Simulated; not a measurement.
**What GeN (built on the sites of a database entry of SnAs) distorts into**

Which phase does GeN (built on the sites of a database entry of SnAs) fall into along its unstable mode, and how much energy does it gain?

Method: DFT RPBE, scalar-relativistic, plane waves, PAW.

The structure was built from a prototype and need not be the compound's stable phase.

### 1. The structure

Symmetry: Fm-3m, No. 225, cubic system. Conventional cell: a = 4.520 Å, b = 4.520 Å, c = 4.520 Å, α = 90.00°, β = 90.00°, γ = 90.00°. Ge has 6 N at 2.26 Å nearest. Nearest to N lie 6 Ge at 2.26 Å. Farther neighbours and most contacts between anions are not listed.

### 2. Phonons on a q mesh

The cell comes from relaxations at this level that are not shown. Stability and thermal properties need the whole zone. Linear response on a 4×4×4 q mesh gives force constants as far as a supercell of that size would.

File input.yaml:

```yaml
crystal:
  lattice:
    - [0.0, 2.2600334388, 2.2600334388]
    - [2.2600334388, 0.0, 2.2600334388]
    - [2.2600334388, 2.2600334388, 0.0]
  atoms:
    - { symbol: Ge, position: [0.0, 0.0, 0.0] }
    - { symbol: "N", position: [0.5, 0.5, 0.5] }
kpoints:
  mp_grid: { grid: [16, 16, 16] }
hamiltonian:
  xc: rpbe
scf:
  occupations: { method: methfessel_paxton, width: 0.15 }
output:
  eigenvalues: true
phonons:
  method: dfpt
  qmesh: [4, 4, 4]
  temperatures: { t_max: 1000, t_step: 50 }
  qpath:
    path:
      - [[0.0, 0.0, 0.0], [0.5, 0.0, 0.5], [0.625, 0.25, 0.625]]
      - [[0.375, 0.375, 0.75], [0.0, 0.0, 0.0], [0.5, 0.5, 0.5], [0.5, 0.25, 0.75], [0.5, 0.0, 0.5]]
    npoints: 10
```

Run with:

```sh
$ dft run input.yaml --threads 4 --pin off --max-ram 7168MiB --backend cpu --events-out ev --progress --plain --runs-dir out
```

Numbers of over 12 decimals in the logs are rounded to 6 here.

The log of the run:

```text
Engine: dft, aarch64-unknown-linux-gnu
Pseudopotentials: kind: paw
Pseudopotential: Ge, paw, valence charge 14, recommended cutoff 420 eV (normal), Ge.paw
Pseudopotential: N, paw, valence charge 5, recommended cutoff 420 eV (normal), N.paw
Functional definition: RPBE
  parameter kappa = 0.804
  parameter beta = 0.066725
  exchange = rpbe_x(kappa = kappa, mu = beta*pi^2/3)
  correlation = pbe_c(beta = beta)
Crystal: 2 atoms, lattice volume = 23.087 Å³
Basis set: ecut = 420 eV, 459 PW (Γ), exchange–correlation on 48×48×48 points (8 copies of the dense FFT grid, shifted against one another)
Bands: 14, of which v1, the nominal top of the filled ones, is band 10 counted from 1 (9 counted from 0)
Symmetry: 48 space group operations
k-points: 145 of 4096
Non-local potential: Ge, projectors of the file, l = 0: 2, l = 1: 2, l = 2: 3, l = 3: 1
Non-local potential: N, projectors of the file, l = 0: 2, l = 1: 2, l = 2: 1
PAW form: soft (Blöchl's): semilocal exchange-correlation on the pseudo side does not see the compensation charge
PAW frozen core: Ge, regenerated for the run's functional, and the local potential with it (the file was generated under x = pbe(κ = 0.804, μ = 0.219515), c = pbe(β = 0.066725))
PAW frozen core: N, regenerated for the run's functional, and the local potential with it (the file was generated under x = pbe(κ = 0.804, μ = 0.219515), c = pbe(β = 0.066725))
PAW one-centre angular grid: Ge, 590 points (default); XC on 64 Gauss nodes
PAW one-centre angular grid: N, 110 points (default); XC on 64 Gauss nodes
Initial density: superposition of atomic densities (neutral atoms: chi_scale 0, normalization atom), corrected by the library's trained network
Initial wavefunctions: pseudopotential atomic-orbital guess
Functional: x = rpbe, c = pbe(β = 0.066725)
SCF iter   1: F=—  HF=-4684.787274 eV  |F-HF|=—  |Δ(HF+E_count)|=         —  Δρ=3.61e-3  dr2=1.40e-3  ethr=1.77e-3  ⟨swp⟩=5.0  Hψ=9420  notcnv=0
preconditioner: auto → none  [metal: Δε(μ)=0.074 eV  Ē_g=22.971 eV  σ=0.150 eV  W_gap=0.40  n_scr=8 (ndim 8)  ℏωp=33.7 eV  f_vac=0.000  D(μ)=0.67/eV (n_scr^D=0)  sad-step TF]
SCF iter   2: F=—  HF=-4684.786710 eV  |F-HF|=—  |Δ(HF+E_count)|=   5.64e-4  S|Δr|=    0.00e0  Δρ=1.93e-3  dr2=4.37e-4  ethr=7.37e-6  ⟨swp⟩=2.0  Hψ=4499  notcnv=0
SCF iter   3: F=—  HF=-4684.786668 eV  |F-HF|=—  |Δ(HF+E_count)|=   4.20e-5  S|Δr|=    0.00e0  Δρ=6.43e-4  dr2=4.56e-5  ethr=2.30e-6  ⟨swp⟩=2.8  Hψ=3443  notcnv=0
SCF iter   4: F=—  HF=-4684.786677 eV  |F-HF|=—  |Δ(HF+E_count)|=   8.84e-6  S|Δr|=    0.00e0  Δρ=8.76e-5  dr2=6.32e-7  ethr=2.40e-7  ⟨swp⟩=2.0  Hψ=2692  notcnv=0
SCF iter   5: F=—  HF=-4684.786679 eV  |F-HF|=—  |Δ(HF+E_count)|=   1.32e-6  S|Δr|=    0.00e0  Δρ=1.44e-5  dr2=2.46e-8  ethr=3.33e-9  ⟨swp⟩=2.0  Hψ=3408  notcnv=0
SCF iter   6: F=—  HF=-4684.786679 eV  |F-HF|=—  |Δ(HF+E_count)|=   8.79e-9  S|Δr|=    0.00e0  Δρ=2.55e-6  dr2=8.53e-10  ethr=1.30e-10  ⟨swp⟩=2.0  Hψ=3390  notcnv=0
SCF iter   7: F=-4684.786679 eV  HF=-4684.786679 eV  |F-HF|=0.00e0  |Δ(HF+E_count)|=  2.63e-10  S|Δr|=    0.00e0  Δρ=9.00e-8  dr2=1.08e-12  ethr=1.00e-12  ⟨swp⟩=3.8  Hψ=9127  notcnv=0
SCF 1 converged in 7 iterations: F = -4684.786679 eV  dr2 = 1.08e-12
  greatest PAW one-centre occupation: 0.999 electrons in one spin orbital (limit 2), on the Ge atom at site 0 (counted from 0), in its partial waves of l = 2
phonons: the bands overlap, so this run is a metal and interpolates without the dipole-dipole term. If the crystal is really an insulator or semiconductor, its LO-TO splitting is missing
NSCF: frozen V_eff on 145 k-points
NSCF: frozen V_eff on 349 k-points
DFPT response loops at q = (0, 0, 0) (fractional): preconditioner auto → Kerker (q_TF=auto, 2.641 Å⁻¹) (partly filled bands, converged f_vac=0.000); β = 1.00, the filter's whole step (`scf.mixing.beta` (0.50) is not read by the response loops under this deck's `scf.mixing.preconditioner`; to damp them name `kerker` or `kerker_dos`, under which they read `scf.mixing.beta`, and type it under 1.00, their step now; both keys bind the ground state too); Broyden in place of MSR1
NSCF: frozen V_eff on 4352 k-points
DFPT response loops at q = (0, 0, 0.25) (fractional): mixed as the last ones told, above
NSCF: frozen V_eff on 2196 k-points
DFPT response loops at q = (0, 0, -0.5) (fractional): mixed as the last ones told, above
NSCF: frozen V_eff on 2320 k-points
DFPT response loops at q = (0, 0.25, 0.25) (fractional): mixed as the last ones told, above
NSCF: frozen V_eff on 8192 k-points
DFPT response loops at q = (0, 0.25, -0.5) (fractional): mixed as the last ones told, above
NSCF: frozen V_eff on 4352 k-points
DFPT response loops at q = (0, 0.25, -0.25) (fractional): mixed as the last ones told, above
NSCF: frozen V_eff on 1242 k-points
DFPT response loops at q = (0, -0.5, -0.5) (fractional): mixed as the last ones told, above
NSCF: frozen V_eff on 2320 k-points
DFPT response loops at q = (0.25, -0.5, -0.25) (fractional): mixed as the last ones told, above
SCF converged after 7 iterations
Stability not checked: this state was not tested for a lower state beside it, because cold or Methfessel-Paxton smearing, or corrected tetrahedra, fill the levels in a way that the test cannot read (fill_not_monotonic; see scf.lower_state_search)
Free energy (F): -4684.786679 eV
Harris-Foulkes:  -4684.786679 eV  (|F-HF|=0.00e0)
Internal energy: -4684.786755 eV  (E = F + TS)
E sigma→0 (E₀):  -4684.786698 eV
Entropy (-TS):   0.000076 eV (0.038 meV/atom)
Fermi energy:    12.947348 eV
--- Per-component energies (eV) ---
  E_band       = -76.856535
  E_kinetic    = 237.405076
  E_local      = -2169.610576  (includes V_loc(G=0)·N_el)
  E_nonlocal   = 461.307491
  E_hartree    = 929.140630
  E_xc         = -135.336452
  E_vxc        = -140.177309  (∫ρ·V_xc dr)
  E_paw        = -2150.512347  (= ΣΔE_a)
  E_vpaw       = -324.062720  (= ΣTr[D̂ρ^β])
  E_aug_tail   = 0.000248  (compensation charges beyond the density's cutoff)
  E_ewald      = -1856.980627
  E_core_change = -0.200197  (= ΣΔE_core)
  E_smearing   = 0.000076  (= −TS)
  E_closure    = -0.000000  (closes the sum)
  Σ components = -4684.786679   (vs F -4684.786679, Δ=0.00e0)
--- Band table (eV; the first three rows and the last of 145) ---
  k-point 0: bands = [... 6 lower, 9.3116, 10.2557, 10.2557, 10.2557, 21.4761, 21.4761, 21.4761, 23.3325]
  k-point 1: bands = [... 6 lower, 8.6088, 10.2544, 10.2544, 10.8743, 20.8530, 21.1156, 21.1156, 23.2875]
  k-point 2: bands = [... 6 lower, 7.5236, 10.2523, 10.2523, 11.7025, 19.6786, 20.3273, 20.3273, 23.1812]
  k-point 144: bands = [... 6 lower, 4.8146, 5.9356, 5.9356, 13.1105, 17.0820, 19.3062, 19.3062, 25.6037]
--- Phonons (Γ-DFPT): 2 representative perturbations + reference (Σ response iterations 7) ---
  ASR residual: 5.397e-5 → 0.000e0 eV/Å²; symmetrization residual: 3.280e-6 eV/Å²
  ASR residual per site (eV/Å²): 9.07e-6 5.40e-5
  Γ frequencies (cm⁻¹): -214.93 -214.93 -214.93 0.00 0.00 0.00
--- Phonons (arbitrary-q DFPT): 8 irreducible q on the 4×4×4 mesh ---
  q = [0.0000, 0.0000, 0.0000] (star 1, of the zone-centre solve; hermiticity 3.29e-6, symmetrization 1.41e-12): -214.93 -214.93 -214.93 -0.00 0.00 0.00
  q = [0.0000, 0.0000, 0.2500] (star 8, 2 solved perturbations on 2176 of 4096 k-point pairs; hermiticity 1.25e-6, symmetrization 1.10e-12): -367.43 16.92 16.92 149.20 149.20 206.75
  q = [0.0000, 0.0000, -0.5000] (star 4, 2 solved perturbations on 1098 of 4096 k-point pairs; hermiticity 5.12e-14, symmetrization 2.19e-13): -333.24 103.27 103.27 280.02 280.02 301.55
  q = [0.0000, 0.2500, 0.2500] (star 6, 4 solved perturbations in 3616 linear systems a pass and spin channel, the states on 1160 of 4096 k-point pairs; hermiticity 3.81e-7, symmetrization 4.74e-13): -190.35 -190.35 137.68 137.68 156.05 298.27
  q = [0.0000, 0.2500, -0.5000] (star 24, 4 solved perturbations in 12544 linear systems a pass and spin channel, the states on 4096 of 4096 k-point pairs; hermiticity 2.58e-7, symmetrization 1.90e-13): -239.60 63.54 94.16 190.31 238.31 286.15
  q = [0.0000, 0.2500, -0.2500] (star 12, 4 solved perturbations in 6672 linear systems a pass and spin channel, the states on 2176 of 4096 k-point pairs; hermiticity 4.25e-7, symmetrization 1.71e-13): -171.78 -148.29 90.78 211.23 253.10 302.39
  q = [0.0000, -0.5000, -0.5000] (star 3, 4 solved perturbations in 1940 linear systems a pass and spin channel, the states on 621 of 4096 k-point pairs; hermiticity 5.40e-7, symmetrization 1.66e-13): -174.11 -174.11 99.44 186.52 186.52 325.23
  q = [0.2500, -0.5000, -0.2500] (star 6, 4 solved perturbations in 3498 linear systems a pass and spin channel, the states on 1160 of 4096 k-point pairs; hermiticity 3.78e-7, symmetrization 7.15e-13): -98.29 -98.29 169.94 191.61 256.51 256.51
  sum rule: each row above includes the acoustic sum rule's correction from the zone centre's row sums; it moved no ω² by more than (1.02 cm⁻¹)²
  mesh force constants: q→R imaginary residual 5.45e-18; ASR residual 5.397e-5 → 0.000e0 eV/Å²; symmetrization residual 4.441e-15 eV/Å²
  interpolated dispersion: 62 rows × 6 modes
  density of states and harmonic sums: on the 24×24×24 q-mesh, interpolated from the force constants of a 4×4×4 supercell (no non-analytic term)
  largest difference from the sums on the solved wave vectors: F 7.84e-2 eV, S 9.92e-5 and C_V 2.28e-5 eV/K
  zero-point energy: 0.050185 eV/cell   skipped modes (ω ≤ 0): 740, of them read as no rigid motion or as one in doubt: 737 (1.742e0 modes/cell left out, lowest -374.46 cm⁻¹)   left out of the sums: 2.90e-1 of the cell's modes: C_V's classical limit lies that fraction below 3 k_B per atom; for a crystal, a wire or a layer, F and S can be off by more, and a phonons.interpolated_qmesh denser along its periods is the remedy for the sampling
```

It took 5.2 min on 4 threads of Arm Neoverse V1, shared host; peak memory 3.4 GiB; 20 min of CPU time.

Reading the cycles: dr2 is the Hartree energy of the density residual (eV), the measure of convergence; HF is the Harris–Foulkes estimate of the energy, which meets the free energy F at convergence.

Numbers from this step:

| Quantity | Value |
| --- | --- |
| volume per atom | 11.54 Å³ |
| gap on the k-mesh | 0 eV |
| sum-rule residual before enforcement | 5.40e-5 eV/Å² |
| lowest frequency on the path | -374.6 cm⁻¹ |
| point group | m-3m |
| highest frequency on the path or at a solved wavevector | 339 cm⁻¹ |
| highest optical mode at the zone centre (no LO-TO term) | -214.9 cm⁻¹ |
| lowest optical zone-centre mode | -214.9 cm⁻¹ |
| lowest mode on the q mesh (acoustic modes at Γ apart) | -367.4 cm⁻¹ |

Frequencies (cm⁻¹) solved at each irreducible wavevector; negative means imaginary. Frequencies by wavevector, by row:

| q in reciprocal lattice units | star | mode 1 | mode 2 | mode 3 | mode 4 | mode 5 | mode 6 |
| --- | --- | --- | --- | --- | --- | --- | --- |
| 0 0 0 | 1 | -214.9 | -214.9 | -214.9 | 0 | 0 | 0 |
| 0 0 0.25 | 8 | -367.4 | 16.9 | 16.9 | 149.2 | 149.2 | 206.8 |
| 0 0 -0.5 | 4 | -333.2 | 103.3 | 103.3 | 280 | 280 | 301.6 |
| 0 0.25 0.25 | 6 | -190.3 | -190.3 | 137.7 | 137.7 | 156.1 | 298.3 |
| 0 0.25 -0.5 | 24 | -239.6 | 63.5 | 94.2 | 190.3 | 238.3 | 286.1 |
| 0 0.25 -0.25 | 12 | -171.8 | -148.3 | 90.8 | 211.2 | 253.1 | 302.4 |
| 0 -0.5 -0.5 | 3 | -174.1 | -174.1 | 99.4 | 186.5 | 186.5 | 325.2 |
| 0.25 -0.5 -0.25 | 6 | -98.3 | -98.3 | 169.9 | 191.6 | 256.5 | 256.5 |

Interpolated from a 4×4×4 q mesh. Phonon branches along the path, in cm⁻¹:

```
    point  branch 1  branch 2  branch 3  branch 4  branch 5  branch 6
        Γ      -215      -215      -215         0         0         0
  halfway      -190      -190       138       138       156       298
        X      -174      -174        99       186       186       325
  halfway      -189      -128        75       196       204       301
        U      -203       -64        52       230       253       259
jump to K      -203       -64        52       230       253       259
  halfway      -233      -209        72       160       221       269
        Γ      -215      -215      -215         0         0         0
  halfway      -367        17        17       149       149       207
        L      -333       103       103       280       280       302
  halfway      -244        73       157       166       275       291
        W       -98       -98       170       192       256       256
  halfway      -159      -104        49       201       213       288
        X      -174      -174        99       186       186       325
```

The phonon branches as a text plot (rows in cm⁻¹):

```
    324 |       *******                                        **
    294 |      *       **  *****               *********      *
    265 |                ** *** *             *** * **********
    235 |    **         *****  ***           **    *        **
    205 |              **    ***            **      *    *******
    175 |        ******          *         *         ******    **
    146 |    ****               * **        *        ****  *
    116 |   ***  ****            *        *     *****
     86 |  **        ***   ****** ***    * *  **    ***     *  **
     57 | **            * *      *  **   **  *                *
     27 | *                          *  *   *          *
     -3 |*               *            **                     *
    -33 |                *        **                         *
    -62 |                 *                             *   *
    -92 |               *  *               *             ***
   -122 |              *    *       *                    * *  *
   -152 |  *     ***         **           *                 ****
   -181 |      **   ****   *****     *   *              *      **
   -211 |**  **         ***     *    ****              *
   -241 |  **                   ******  *             *
   -271 |                        ***     *           *
   -300 |                                 *         *
   -330 |                                  *    ****
   -360 |                                   ****
         Γ           X  U|K            Γ         L        W     X
```

Symmetry leaves 8 wavevectors to solve. The lowest mode among them, the acoustic zeros apart, lies at q = (0, 0, 0.25) and is imaginary, 367.4i cm⁻¹, so the energy falls along it. Between them the interpolated path dips to 375i cm⁻¹.

### 3. The mode frozen in, largest atomic shift 0 Å

The mode followed lies at q = (0, 0.25, -0.5) with frequency 239.6i cm⁻¹, one of the unstable modes though not the softest. At small amplitude the distorted cell has space group no. 12 by a symmetry search on the positions. The undistorted cell that holds it gives the zero of energy on the same k mesh.

System of this step: GeN (built on the sites of a database entry of SnAs). It takes space group Fm-3m (No. 225, cubic). Conventional cell: a = 4.520 Å, b = 4.520 Å, c = 4.520 Å, α = 90.00°, β = 90.00°, γ = 90.00°. Nearest to Ge lie 6 N at 2.26 Å. N has 6 Ge at 2.26 Å nearest. Farther neighbours and most contacts between anions are not listed.

File input.yaml:

```yaml
crystal:
  lattice:
    - [0.0, -2.2600334388, -2.2600334388]
    - [4.5200668776, 2.2600334388, -2.2600334388]
    - [2.2600334388, -4.5200668776, 2.2600334388]
  atoms:
    - { symbol: Ge, position: [0.75, 0.75, 0.5] }
    - { symbol: Ge, position: [0.5, 0.5, 0.0] }
    - { symbol: Ge, position: [0.25, 0.25, 0.5] }
    - { symbol: Ge, position: [0.0, 0.0, 0.0] }
    - { symbol: "N", position: [0.625, 0.125, 0.75] }
    - { symbol: "N", position: [0.375, 0.875, 0.25] }
    - { symbol: "N", position: [0.125, 0.625, 0.75] }
    - { symbol: "N", position: [0.875, 0.375, 0.25] }
kpoints:
  mp_grid: { grid: [10, 6, 10] }
hamiltonian:
  xc: rpbe
scf:
  occupations: { method: methfessel_paxton, width: 0.15 }
output:
  forces: true
  stress: true
  eigenvalues: true
```

The log of the run:

```text
[...]
Crystal: 8 atoms, lattice volume = 92.350 Å³
Basis set: ecut = 420 eV, 1817 PW (Γ), exchange–correlation on 48×80×80 points (8 copies of the dense FFT grid, shifted against one another)
Bands: 46, of which v1, the nominal top of the filled ones, is band 38 counted from 1 (37 counted from 0)
Symmetry: 16 space group operations
[...]
k-points: 172 of 600
[...]
k-point 0: bands = [... 34 lower, 10.2552, 10.3446, 10.3467, 11.6212, 11.6212, 13.6828, 16.0945, 16.8052, ... 4 higher]
  k-point 1: bands = [... 34 lower, 10.3386, 10.3407, 10.7062, 10.8131, 12.4663, 13.6694, 16.1454, 16.4272, ... 4 higher]
  k-point 2: bands = [... 34 lower, 10.2524, 10.3230, 10.3251, 11.3783, 13.3406, 13.6192, 15.5960, 16.3052, ... 4 higher]
  k-point 171: bands = [... 34 lower, 9.4953, 9.6754, 10.0129, 10.0316, 13.3407, 14.0911, 14.9769, 15.5963, ... 4 higher]
[key lines of the parts left out:]
SCF converged after 6 iterations
Free energy (F): -18739.138693 eV
Fermi energy:    12.918722 eV
P = ⅓ Tr σ = 0.0868 GPa (0.868 kbar)
```

Wall time 9.9 s (4 threads); peak memory 0.76 GiB.

Numbers from this step:

* pressure: 0.08677 GPa
* energy from the undistorted cell: 0 meV/atom

The run ends at a pressure of 0.09 GPa.

### 4. The mode frozen in, largest atomic shift 0.32 Å

The atoms are moved along the unstable eigenvector, the largest shift by 0.32 Å, with the cell fixed.

File input.yaml:

```yaml
crystal:
  lattice:
    - [0.0, -2.2600334388, -2.2600334388]
    - [4.5200668776, 2.2600334388, -2.2600334388]
    - [2.2600334388, -4.5200668776, 2.2600334388]
  atoms:
    - { symbol: Ge, position: [0.7455405279, 0.7504136269, 0.5089189442] }
    - { symbol: Ge, position: [0.5044594721, 0.4995863731, -0.0089189442] }
    - { symbol: Ge, position: [0.2544594721, 0.2495863731, 0.4910810558] }
    - { symbol: Ge, position: [-0.0044594721, 0.0004136269, 0.0089189442] }
    - { symbol: "N", position: [0.625, 0.125, 0.75] }
    - { symbol: "N", position: [0.3917097252, 0.9178920646, 0.2165805496] }
    - { symbol: "N", position: [0.125, 0.625, 0.75] }
    - { symbol: "N", position: [0.8582902748, 0.3321079354, 0.2834194504] }
kpoints:
  mp_grid: { grid: [10, 6, 10] }
hamiltonian:
  xc: rpbe
scf:
  occupations: { method: methfessel_paxton, width: 0.15 }
output:
  forces: true
  stress: true
  eigenvalues: true
```

The log of the run:

```text
[...]
Crystal: 8 atoms, lattice volume = 92.350 Å³
Basis set: ecut = 420 eV, 1817 PW (Γ), exchange–correlation on 48×80×80 points (8 copies of the dense FFT grid, shifted against one another)
Bands: 46, of which v1, the nominal top of the filled ones, is band 38 counted from 1 (37 counted from 0)
Symmetry: 4 space group operations
[...]
k-points: 172 of 600
[...]
k-point 0: bands = [... 34 lower, 10.2406, 10.4125, 10.6750, 11.5715, 11.9692, 13.5507, 15.9433, 16.1997, ... 4 higher]
  k-point 1: bands = [... 34 lower, 10.3032, 10.4130, 10.8146, 11.2253, 12.4870, 13.5850, 15.9396, 16.0537, ... 4 higher]
  k-point 2: bands = [... 34 lower, 10.2207, 10.4169, 10.7438, 11.5558, 13.0869, 13.7702, 15.5148, 16.0067, ... 4 higher]
  k-point 171: bands = [... 34 lower, 9.5423, 9.9781, 10.1029, 10.7893, 12.6403, 14.1587, 14.7750, 15.7462, ... 4 higher]
[key lines of the parts left out:]
SCF converged after 8 iterations
Free energy (F): -18739.274153 eV
Fermi energy:    12.755955 eV
P = ⅓ Tr σ = 2.7044 GPa (27.044 kbar)
```

The job ended after 13 s (4 threads; peak memory 0.77 GiB).

This step gave:

* pressure: 2.704 GPa
* energy from the undistorted cell: -16.95 meV/atom

The energy, extrapolated to zero smearing, is -16.95 meV/atom against the undistorted cell.

The run ends at a pressure of 2.70 GPa, with forces up to 0.59 eV/Å.

(Continued in part 2 of 3.)

[Logs are printed without paths, hosts, clocks, repeated set-up lines and the standing remarks that a program may print on its own settings, such as how far it seeks lower states.]

[Hosts, paths, dates, database ids (printed as entryN), source tags and the programs' standing remarks are cut or masked in the printed files.]
